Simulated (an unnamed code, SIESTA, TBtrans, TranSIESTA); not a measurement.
# Rh(111) with the stacking steps - - -: electron transport, part 2 of 4

A study of how the conductance of Rh(111) with the stacking steps - - - changes with the level of theory. The current runs along the third cell vector; the first and last atoms are layers of the leads.

SIESTA 5.4.2, TranSIESTA 5.4.2, TBtrans 5.4.2 and the unnamed code; PBE, numerical atomic orbitals (DZP), PseudoDojo norm-conserving files converted to PSML; other levels are named step by step (the session's first sound run).

So far. Step 2 (One principal layer of the lead): SIESTA lists orbital radii in bohr. The longest on the lead's atoms, 7.30 bohr, is 3.86 Å, so two such orbitals overlap up to 7.72 Å; the nearest atoms of layers two apart are 8.98 Å apart. The projectors of the pseudopotentials let the Hamiltonian reach a little farther than the overlap. Step 3 (Self-consistent junction, 0 V, case PBE, DZP): The open region is not held to a fixed charge; it ends 6.9e-4 electron over neutrality, which is small.

## 4. Transmission at zero bias, case PBE, DZP

This step: PBE, numerical atomic orbitals (DZP), PseudoDojo norm-conserving files converted to PSML; open system by non-equilibrium Green functions (TBtrans 5.4.2).

With the Hamiltonian fixed, the transmission follows on an energy grid along the real axis; no further self-consistency is needed.

TBT.fdf reads:

```
TS.Voltage 0 eV
%block TBT.k
  18 0 0 0.0
  0 18 0 0.0
  0 0 1 0.0
%endblock TBT.k
%block TBT.Contour.line
  from -1.02 eV to 1.02 eV
  delta 0.04 eV
  method mid-rule
%endblock TBT.Contour.line
TBT.T.Bulk true
TBT.DOS.Gf true
TBT.T.Eig 0
TBT.Elecs.Eta 0.0001 eV
%include DEV.fdf
```

Launch:

```bash
$ OMP_NUM_THREADS=1 mpirun -n 4 tbtrans TBT.fdf > dzp.tbt0.out
```

Numbers of over 12 decimals in the logs are rounded to 6 here.

Log:

```text
[set-up: chosen lines alone; mixer, timer, moment and ruler lines and repeats of a warning are left out throughout]
                           *  WELCOME TO TBtrans  *
reinit: Reading from file TBT.fdf
reinit: System Label: DEV
tbt: Number of transport k-points = 164
tbt: Electronic temperature (reference)             =  300.0000 K
tbt: No applied bias
tbt:           >> Electrodes <<
tbt: >> Left
tbt:   Chemical shift                               =    0.000000 eV
tbt:   Electronic temperature                       =  300.000000 K
tbt:   Electrode self-energy imaginary Eta          =  0.1000E-03 eV
tbt: >> Right
tbt:   Chemical shift                               =    0.000000 eV
tbt:   Electronic temperature                       =  300.000000 K
tbt:   Electrode self-energy imaginary Eta          =  0.1000E-03 eV
ts:              >> TBtrans contour <<
 Left principal cell is perfect!
 Right principal cell is perfect!
Region (9): [A]-device
  [ 4 -- 12 ]
  [ 1 -- 3 ]
  [ 4 -- 6 ]
  [ 13 -- 15 ]
  [ 10 -- 12 ]
Region (4): [TRI] device region
tbt: Estimated file size of DEV.TBT.nc: 9.199 MB
[...]
Currents (ensure entire Fermi function window):
Left -> Right, V [V] / I [A]:  0.00000     V /  0.00000     A
Left -> Right, V [V] / P [W]:  0.00000     V /  0.00000     W
```

Numbers from this step:

```yaml
transmission_at_the_fermi_level: 1.441
open_channels_of_the_lead: 1.777
conductance: 1.438 G₀
conductance_per_area: 1.75e15 S/m²
thermopower: -3.494 μV/K
```

One spin. Table of transmission by energy, zero at the Fermi level:

energy (eV), transmission and a bar from the least value:
```
   -1.000       1.19 ####################
   -0.960       1.22 #####################
   -0.880       1.20 ####################
   -0.840       1.20 ####################
   -0.800       1.22 #####################
   -0.720       1.23 #####################
   -0.680       1.26 ######################
   -0.640       1.29 #######################
   -0.560       1.34 ########################
   -0.520       1.41 ##########################
   -0.440       1.52 #############################
   -0.400       1.47 ############################
   -0.360       1.43 ###########################
   -0.280       1.42 ##########################
   -0.240       1.41 ##########################
   -0.200       1.41 ##########################
   -0.120       1.35 ########################
   -0.080       1.39 ##########################
   -0.040       1.41 ##########################
    0.000       1.44 ###########################
    0.040       1.46 ############################
    0.080       1.50 #############################
    0.120       1.54 ##############################
    0.200       1.54 ##############################
    0.240       1.46 ############################
    0.280       1.50 #############################
    0.360       1.35 #########################
    0.400       1.30 #######################
    0.440       1.29 #######################
    0.520       1.02 ###############
    0.560       0.83 ##########
    0.640       0.71 #######
    0.680       0.66 #####
    0.720       0.55 ##
    0.800       0.48 
    0.840       0.48 
    0.880       0.47 
    0.960       0.49 #
    1.000       0.50 #
```

At the mean Fermi level; k in fractions of b1, b2. Transmission by k, the first 40 of 164 rows:

| k1 | k2 | weight | t |
| --- | --- | --- | --- |
| -0.4444 | 3.08e-17 | 0.006173 | 2.83 |
| -0.3889 | 2.11e-17 | 0.006173 | 1.878 |
| -0.3333 | 1.52e-17 | 0.006173 | 1.192 |
| -0.2778 | 5.52e-18 | 0.006173 | 1.789 |
| -0.2222 | 1.54e-17 | 0.006173 | 1.844 |
| -0.1667 | 7.61e-18 | 0.006173 | 1.812 |
| -0.1111 | 7.70e-18 | 0.006173 | 1.753 |
| -0.05556 | 3.85e-18 | 0.006173 | 1.616 |
| 0 | 0 | 0.003086 | 2.437 |
| 0.5 | -1.33e-18 | 0.003086 | 2.974 |
| -0.4444 | 0.05556 | 0.006173 | 1.071 |
| -0.3889 | 0.05556 | 0.006173 | 1.295 |
| -0.3333 | 0.05556 | 0.006173 | 2.769 |
| -0.2778 | 0.05556 | 0.006173 | 1.292 |
| -0.2222 | 0.05556 | 0.006173 | 1.843 |
| -0.1667 | 0.05556 | 0.006173 | 1.905 |
| -0.1111 | 0.05556 | 0.006173 | 1.901 |
| -0.05556 | 0.05556 | 0.006173 | 1.791 |
| 0 | 0.05556 | 0.006173 | 1.616 |
| 0.05556 | 0.05556 | 0.006173 | 1.616 |
| 0.1111 | 0.05556 | 0.006173 | 1.791 |
| 0.1667 | 0.05556 | 0.006173 | 1.901 |
| 0.2222 | 0.05556 | 0.006173 | 1.905 |
| 0.2778 | 0.05556 | 0.006173 | 1.843 |
| 0.3333 | 0.05556 | 0.006173 | 1.293 |
| 0.3889 | 0.05556 | 0.006173 | 2.769 |
| 0.4444 | 0.05556 | 0.006173 | 1.295 |
| 0.5 | 0.05556 | 0.006173 | 1.071 |
| -0.4444 | 0.1111 | 0.006173 | 0.9771 |
| -0.3889 | 0.1111 | 0.006173 | 1.042 |
| -0.3333 | 0.1111 | 0.006173 | 1.29 |
| -0.2778 | 0.1111 | 0.006173 | 1.688 |
| -0.2222 | 0.1111 | 0.006173 | 1.772 |
| -0.1667 | 0.1111 | 0.006173 | 1.971 |
| -0.1111 | 0.1111 | 0.006173 | 1.986 |
| -0.05556 | 0.1111 | 0.006173 | 1.901 |
| 0 | 0.1111 | 0.006173 | 1.753 |
| 0.05556 | 0.1111 | 0.006173 | 1.791 |
| 0.1111 | 0.1111 | 0.006173 | 1.753 |
| 0.1667 | 0.1111 | 0.006173 | 1.901 |

Mulliken DOS an atom, one spin over height of the atomic layer and energy from the Fermi level.

Ten even steps from '_' (0.20 states/eV) to '@' (1.32 states/eV), each cell a mean:
```
__________________
________________..
--....____....::--
==--==----==------
++++********++==++
##**************%%
@@%%%%%%%%%%%%@@@@
%%##**####**####%%
##****####******##
++++++++++++++++++
++++++++++++++++++
==================
----==----==--::--
::----::::----::--
======----====--==
++++========++==++
==============--==
------------------
------------------
----::----::------
++========++======
**====++++++==++++
```
Columns: height of the atomic layer (Å) from 7.74 to 25.4; rows upwards: energy from the Fermi level (eV) from -1 to 1.

One spin. Open channels of the lead against energy, zero at the Fermi level:

energy (eV), open channels of the lead and a bar from the least value:
```
   -1.000       1.88 ##########################
   -0.920       1.92 ###########################
   -0.880       1.83 #########################
   -0.800       1.72 #######################
   -0.720       1.68 ######################
   -0.640       1.67 ######################
   -0.600       1.74 ########################
   -0.520       1.78 ########################
   -0.440       1.85 ##########################
   -0.360       1.81 #########################
   -0.320       1.76 ########################
   -0.240       1.68 ######################
   -0.160       1.67 ######################
   -0.120       1.74 ########################
   -0.040       1.78 ########################
    0.000       1.78 ########################
    0.040       1.91 ###########################
    0.120       1.96 ############################
    0.160       1.89 ###########################
    0.240       1.91 ###########################
    0.320       2.05 ##############################
    0.360       2.02 #############################
    0.440       1.96 ############################
    0.520       1.54 ###################
    0.600       1.26 ##############
    0.640       1.08 ##########
    0.720       0.97 ########
    0.800       0.95 #######
    0.880       0.71 ###
    0.920       0.58 
    1.000       0.62 #
```

One spin; device region. Density of states, device against energy, zero at the Fermi level; read off at these points:

| energy (eV) | density of states, device (states/eV) |
| --- | --- |
| -1.000 | 6.70 |
| -0.920 | 9.39 |
| -0.800 | 5.25 |
| -0.720 | 5.15 |
| -0.600 | 5.61 |
| -0.520 | 6.17 |
| -0.440 | 6.87 |
| -0.360 | 7.21 |
| -0.320 | 5.67 |
| -0.240 | 4.70 |
| -0.160 | 5.41 |
| -0.040 | 6.16 |
| 0.000 | 6.36 |
| 0.040 | 7.91 |
| 0.160 | 7.56 |
| 0.240 | 8.45 |
| 0.320 | 9.07 |
| 0.440 | 11.5 |
| 0.520 | 8.55 |
| 0.600 | 6.57 |
| 0.640 | 9.40 |
| 0.720 | 4.92 |
| 0.800 | 3.18 |
| 0.920 | 1.88 |
| 1.000 | 1.75 |

The conductance is 1.44 G0. By hand: With G0 = 2e²/h = 77.48 µS, G = 1.44 × 77.48 µS = 111 µS, a resistance of 8.98 kΩ a cell. Mott's formula S = −(π²k²T/3e) d ln T/dE has the factor 7.33 µV/K × eV at 300 K; T(−0.05 eV) = 1.401 and T(+0.05 eV) = 1.470 give a slope of 0.480 per eV and S ≈ -3.52 µV/K, against -3.49 from the full integral. Per area that is a resistance of 5.7e-4 Ω µm², or 0.120 fΩ m² once the contact resistance of the lead's 1.822 channels (thermal mean) is taken off.

## 5. The same cell by plane waves

This step: PBE, plane waves with PAW; transmission by layers (unnamed code).

Plane waves have no basis tied to the atoms, so this run checks the orbital bases from outside. It uses PAW potentials and a periodic cell whose end atoms stand for the leads. Level: PBE, plane waves with PAW; transmission by layers.

input.yaml reads:

```yaml
crystal:
  lattice:
    - [2.7082189719, 0.0, 0.0]
    - [1.354109486, 2.3453864287, 0.0]
    - [0.0, 0.0, 33.1687729649]
  atoms:
    - { symbol: Rh, position: [0.0, 0.0, 0.0333333333] }
    - { symbol: Rh, position: [0.333333333, 0.333333333, 0.1] }
    - { symbol: Rh, position: [0.666666667, 0.666666667, 0.1666666667] }
    - { symbol: Rh, position: [0.0, 0.0, 0.2333333333] }
    - { symbol: Rh, position: [0.333333333, 0.333333333, 0.3] }
    - { symbol: Rh, position: [0.666666667, 0.666666667, 0.3666666667] }
    - { symbol: Rh, position: [0.333333333, 0.333333333, 0.4333333333] }
    - { symbol: Rh, position: [0.0, 0.0, 0.5] }
    - { symbol: Rh, position: [0.666666667, 0.666666667, 0.5666666667] }
    - { symbol: Rh, position: [0.0, 0.0, 0.6333333333] }
    - { symbol: Rh, position: [0.333333333, 0.333333333, 0.7] }
    - { symbol: Rh, position: [0.666666667, 0.666666667, 0.7666666667] }
    - { symbol: Rh, position: [0.0, 0.0, 0.8333333333] }
    - { symbol: Rh, position: [0.333333333, 0.333333333, 0.9] }
    - { symbol: Rh, position: [0.666666667, 0.666666667, 0.9666666667] }
kpoints:
  mp_grid: { grid: [10, 10, 1] }
hamiltonian:
  xc: pbe
scf:
  occupations: { method: fermi_dirac, width: 0.05 }
output:
  transmission: { leads: [[0, 3]], e_range: [-1.0, 1.0], de: 0.04, kmesh: [18, 18] }
  write_potential: true
  write_density: true
  volumetric_format: npy
```

Launch:

```bash
$ dft run input.yaml --threads 4 --pin off --max-ram 14336MiB --backend cpu --events-out ev --progress --plain --runs-dir out
```

Log:

```text
Engine: dft, aarch64-unknown-linux-gnu
Pseudopotentials: kind: paw
Pseudopotential: Rh, paw, valence charge 17, recommended cutoff 420 eV (normal), Rh.paw
Functional definition: PBE
  parameter kappa = 0.804
  parameter beta = 0.066725
  exchange = pbe_x(kappa = kappa, mu = beta*pi^2/3)
  correlation = pbe_c(beta = beta)
Crystal: 15 atoms, lattice volume = 210.682 Å³
Basis set: ecut = 420 eV, 4137 PW (Γ)
Bands: 153, of which v1, the nominal top of the filled ones, is band 128 counted from 1 (127 counted from 0)
Symmetry: 12 space group operations
Space group: P-3m1 (ITA 164), of the structure as read, at distance tolerance 6.0e-5 Å
k-points: 14 of 100
Non-local potential: Rh, projectors of the file, l = 0: 3, l = 1: 2, l = 2: 2, l = 3: 1
PAW form: soft (Blöchl's): semilocal exchange-correlation on the pseudo side does not see the compensation charge
PAW one-centre angular grid: Rh, 590 points (default); XC on 64 Gauss nodes
Initial density: superposition of atomic densities (neutral atoms: chi_scale 0, normalization atom), corrected by the library's trained network
Initial wavefunctions: pseudopotential atomic-orbital guess
Functional: x = pbe(κ = 0.804, μ = 0.219515), c = pbe(β = 0.066725)
SCF iter   1: F=—  HF=-96043.447456 eV  |F-HF|=—  |Δ(HF+E_count)|=         —  Δρ=8.36e-3  dr2=6.95e0  ethr=1.77e-3  ⟨swp⟩=5.1  Hψ=6584  notcnv=0  defer=48
preconditioner: auto → Kerker (q_TF=auto, 2.817 Å⁻¹)  [metal: Δε(μ)=0.010 eV  Ē_g=6.140 eV  σ=0.050 eV  W_gap=0.05  n_scr=82 (ndim 8)  ℏωp=29.7 eV  f_vac=0.000  D(μ)=20.39/eV (n_scr^D=242)]
SCF iter   2: F=—  HF=-96043.445769 eV  |F-HF|=—  |Δ(HF+E_count)|=   1.69e-3  Δρ=3.96e-3  dr2=2.22e0  ethr=1.77e-3  ⟨swp⟩=1.0  Hψ=2464  notcnv=0  defer=49
SCF iter   3: F=—  HF=-96043.442893 eV  |F-HF|=—  |Δ(HF+E_count)|=   2.88e-3  Δρ=6.23e-4  dr2=1.32e-1  ethr=8.71e-4  ⟨swp⟩=1.0  Hψ=2061  notcnv=0  defer=71
SCF iter   4: F=—  HF=-96043.442295 eV  |F-HF|=—  |Δ(HF+E_count)|=   5.98e-4  Δρ=2.29e-4  dr2=8.51e-3  ethr=5.18e-5  ⟨swp⟩=1.0  Hψ=2061  notcnv=0  defer=74
SCF iter   5: F=—  HF=-96043.442274 eV  |F-HF|=—  |Δ(HF+E_count)|=   2.13e-5  Δρ=7.09e-5  dr2=3.26e-4  ethr=3.34e-6  ⟨swp⟩=1.0  Hψ=2061  notcnv=0  defer=74
SCF iter   6: F=—  HF=-96043.442258 eV  |F-HF|=—  |Δ(HF+E_count)|=   1.61e-5  Δρ=1.95e-5  dr2=3.75e-6  ethr=1.28e-7  ⟨swp⟩=1.0  Hψ=2061  notcnv=0  defer=74
SCF iter   7: F=—  HF=-96043.442189 eV  |F-HF|=—  |Δ(HF+E_count)|=   6.91e-5  Δρ=6.37e-6  dr2=1.05e-6  ethr=1.47e-9  ⟨swp⟩=1.2  Hψ=2092  notcnv=0  defer=74
SCF iter   8: F=—  HF=-96043.442189 eV  |F-HF|=—  |Δ(HF+E_count)|=   2.62e-9  Δρ=1.98e-6  dr2=1.54e-7  ethr=4.11e-10  ⟨swp⟩=1.0  Hψ=2061  notcnv=0  defer=74
SCF iter   9: F=-96043.442189 eV  HF=-96043.442189 eV  |F-HF|=3.46e-8  |Δ(HF+E_count)|=  2.76e-10  Δρ=7.70e-7  dr2=3.50e-8  ethr=3.92e-11  ⟨swp⟩=6.6  Hψ=3132  notcnv=0
SCF 1 converged in 9 iterations: F = -96043.442189 eV  dr2 = 3.50e-8
  greatest PAW one-centre occupation: 1.000 electrons in one spin orbital (limit 2), on the Rh atom at site 14 (counted from 0), in its partial waves of l = 0
transmission: 222 of 2220 steps passed
transmission: 444 of 2220 steps passed
[...]
transmission: 2220 of 2220 steps passed
SCF converged after 9 iterations
Free energy (F): -96043.442189 eV
Harris-Foulkes:  -96043.442189 eV  (|F-HF|=3.46e-8)
Internal energy: -96043.274341 eV  (E = F + TS)
E sigma→0 (E₀):  -96043.358265 eV
Entropy (-TS):   -0.167848 eV (-11.190 meV/atom)
Fermi energy:    21.807230 eV
--- Per-component energies (eV) ---
  E_band       = -1412.646846
  E_kinetic    = 8592.096580
  E_local      = -23841.215004  (includes V_loc(G=0)·N_el)
  E_nonlocal   = 5317.863147
  E_hartree    = 8379.744667
  E_xc         = -3326.498002
  E_vxc        = -4175.838844  (∫ρ·V_xc dr)
  E_paw        = -53802.762485  (= ΣΔE_a)
  E_vpaw       = -4065.056878  (= ΣTr[D̂ρ^β])
  E_aug_tail   = 0.013208  (compensation charges beyond the density's cutoff)
  E_ewald      = -37362.516452
  E_smearing   = -0.167848  (= −TS)
  E_closure    = 0.000000  (closes the sum)
  Σ components = -96043.442189   (vs F -96043.442189, Δ=0.00e0)
--- Band table (eV; the first three rows and the last of 14) ---
  k-point 0: bands = [... 124 lower, 20.8054, 20.8054, 20.8141, 20.8141, 20.9237, 20.9237, 21.1611, 21.1611, ... 21 higher]
  k-point 1: bands = [... 124 lower, 20.5807, 20.6115, 20.6436, 20.7375, 20.7821, 20.8238, 20.9295, 20.9339, ... 21 higher]
  k-point 2: bands = [... 124 lower, 20.3196, 20.3893, 20.6135, 20.6934, 20.7972, 20.9717, 20.9847, 21.0800, ... 21 higher]
  k-point 13: bands = [... 124 lower, 21.9733, 22.0165, 22.0662, 22.1154, 22.1206, 22.1631, 22.1790, 22.2074, ... 21 higher]
--- Transmission ---
  basis      : 55 plane waves across, 60 finite elements along
  points     : 37, standing for a mesh of 18 x 18
  energies   : 51 from -1.000000 to 1.000000 eV about the Fermi level, 0.040000 eV apart; the leads are filled to 0.000000 eV, and channels, transmission and decay are at 0.000000 eV
  crystal 0  : Rh3, at the sites [0, 3], period 6.6338 Å, over 28.75 Å; its Hamiltonian steps by up to 14.4 meV
    offset         : up to 0.0000 Å between an atom of the period and one for which it stands
    channels       : 1.777778e0 a spin
    conductance    : none, the energies end too early or step too widely for 300 K: set another output.transmission.e_range or a lower de, or, where they end at an eighth of basis.ecutwfc, a higher one
  junction   : crystal 0 to crystal 0, -0.70 to 25.84 Å
    transmission   : 1.425623e0 a spin
    conductance    : none, the energies end too early or step too widely for 300 K: set another output.transmission.e_range or a lower de, or, where they end at an eighth of basis.ecutwfc, a higher one
```

Wall time 61 s (4 threads); peak memory 0.98 GiB.

This step gave:

* free energy: -96043.4422 eV
* transmission at the Fermi level: 1.426

One spin. Transmission against energy, zero at the Fermi level:

| energy (eV) | transmission |
| --- | --- |
| -1.000 | 1.16 |
| -0.920 | 1.20 |
| -0.800 | 1.18 |
| -0.720 | 1.20 |
| -0.600 | 1.27 |
| -0.520 | 1.36 |
| -0.440 | 1.49 |
| -0.320 | 1.44 |
| -0.240 | 1.40 |
| -0.160 | 1.32 |
| -0.040 | 1.38 |
| 0.000 | 1.43 |
| 0.040 | 1.44 |
| 0.120 | 1.52 |
| 0.160 | 1.51 |
| 0.240 | 1.51 |
| 0.320 | 1.48 |
| 0.440 | 1.33 |
| 0.520 | 1.09 |
| 0.600 | 0.821 |
| 0.720 | 0.621 |
| 0.800 | 0.531 |
| 0.920 | 0.520 |
| 1.000 | 0.505 |

One spin. Open channels of the lead against energy, zero at the Fermi level:

| energy (eV) | open channels of the lead |
| --- | --- |
| -1.000 | 1.84 |
| -0.920 | 1.89 |
| -0.880 | 1.85 |
| -0.800 | 1.72 |
| -0.720 | 1.65 |
| -0.640 | 1.67 |
| -0.600 | 1.70 |
| -0.520 | 1.76 |
| -0.440 | 1.85 |
| -0.360 | 1.81 |
| -0.320 | 1.78 |
| -0.240 | 1.68 |
| -0.160 | 1.61 |
| -0.120 | 1.65 |
| -0.040 | 1.74 |
| 0.000 | 1.78 |
| 0.040 | 1.83 |
| 0.120 | 1.94 |
| 0.160 | 1.89 |
| 0.240 | 1.94 |
| 0.320 | 2.04 |
| 0.360 | 2.11 |
| 0.440 | 1.87 |
| 0.520 | 1.60 |
| 0.600 | 1.45 |
| 0.640 | 1.24 |
| 0.720 | 1.02 |
| 0.800 | 0.972 |
| 0.880 | 0.824 |
| 0.920 | 0.787 |
| 1.000 | 0.639 |

The transmission at the Fermi level is 1.43.

The transmission at the Fermi level comes to 1.43.

[end of part 2 of 4]

[Logs are printed without paths, hosts, clocks, repeated set-up lines and the standing remarks that a program may print on its own settings, such as how far it seeks lower states.]

[Hosts, paths, dates, database ids (printed as entryN), source tags and the programs' standing remarks are cut or masked in the printed files.]

[The hand estimate by Mott's formula is printed only where it lies within 25 % of the full integral.]
